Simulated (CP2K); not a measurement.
Thioacetone has these distinct C atoms: C1 (bonded to C and 3 H) and C2 (bonded to 2 C and S).

```xyz
10

C    -1.2512   -0.1617    0.2515
C    -0.0536    0.3611   -0.4917
C     1.2838   -0.0613    0.0511
S    -0.1952    1.3258   -1.8041
H    -1.2146    0.1577    1.3064
H    -1.2416   -1.2641    0.2661
H    -2.1848    0.1871   -0.1998
H     2.1047    0.3560   -0.5397
H     1.3895    0.2606    1.1004
H     1.3630   -1.1611    0.0598
```

Their partial C K spectra (CP2K XAS_TDP, all-electron GAPW, PBEh(45%), aug-cc-pVDZ, TDA, GW2X-corrected core level, no relativity) are given in random order, each times the number of alike atoms.

Gaussian full width 0.5 eV, oscillator strength per eV, alike atoms added, rows of zeros left out:

```tsv
E (eV)	curve 1	curve 2
285.25	0.000	0.002
285.50	0.000	0.029
285.75	0.000	0.109
286.00	0.000	0.103
286.25	0.000	0.025
286.50	0.000	0.002
289.75	0.002	0.000
290.00	0.016	0.000
290.25	0.026	0.000
290.50	0.012	0.000
290.75	0.024	0.000
291.00	0.116	0.000
291.25	0.156	0.000
291.50	0.062	0.000
291.75	0.023	0.000
292.00	0.037	0.004
292.25	0.041	0.023
292.50	0.033	0.042
292.75	0.030	0.025
293.00	0.027	0.016
293.25	0.026	0.017
293.50	0.052	0.008
293.75	0.078	0.003
294.00	0.069	0.007
294.25	0.060	0.023
294.50	0.067	0.046
294.75	0.049	0.031
295.00	0.021	0.014
295.25	0.010	0.012
295.50	0.008	0.017
295.75	0.011	0.017
296.00	0.018	0.011
296.25	0.013	0.018
296.50	0.009	0.037
296.75	0.025	0.045
297.00	0.038	0.027
297.25	0.024	0.020
297.50	0.005	0.019
297.75	0.000	0.006
298.00	0.000	0.002
298.25	0.000	0.008
```

Question: Which curve belongs to which atom?

Curve 1: C1 (bonded to C and 3 H), leading line at 291.14 eV (f = 0.024 an atom), ionisation energy 292.51 eV, term value 1.37 eV. Curve 2: C2 (bonded to 2 C and S), leading line at 285.87 eV (f = 0.067 an atom), ionisation energy 293.46 eV, term value 7.59 eV. The leading line of an atom is its first one with 35 % of the strongest within 2.5 eV of its lowest line over the strength cut. A line lies at the core ionisation energy, which rises as an atom loses charge to its neighbours or to a π system, less the term value, which is large for a low π* or σ* orbital with weight on that atom.

Cost of the run (CP2K, core-level spectrum, PBEh(45%), all-electron, C3H6S, 10 atoms, basis aug-cc-pVDZ): 24 s of wall time on 2 threads of Intel Xeon Platinum 8559C (Emerald Rapids), shared host.

[Banner, clock and machine lines of the logs are left out without a mark of their own.]

[Logs are printed without paths, hosts, clocks, repeated set-up lines and the standing remarks that a program may print on its own settings, such as how far it seeks lower states.]

[Hosts, paths, dates, database ids (printed as entryN), source tags and the programs' standing remarks are cut or masked in the printed files.]
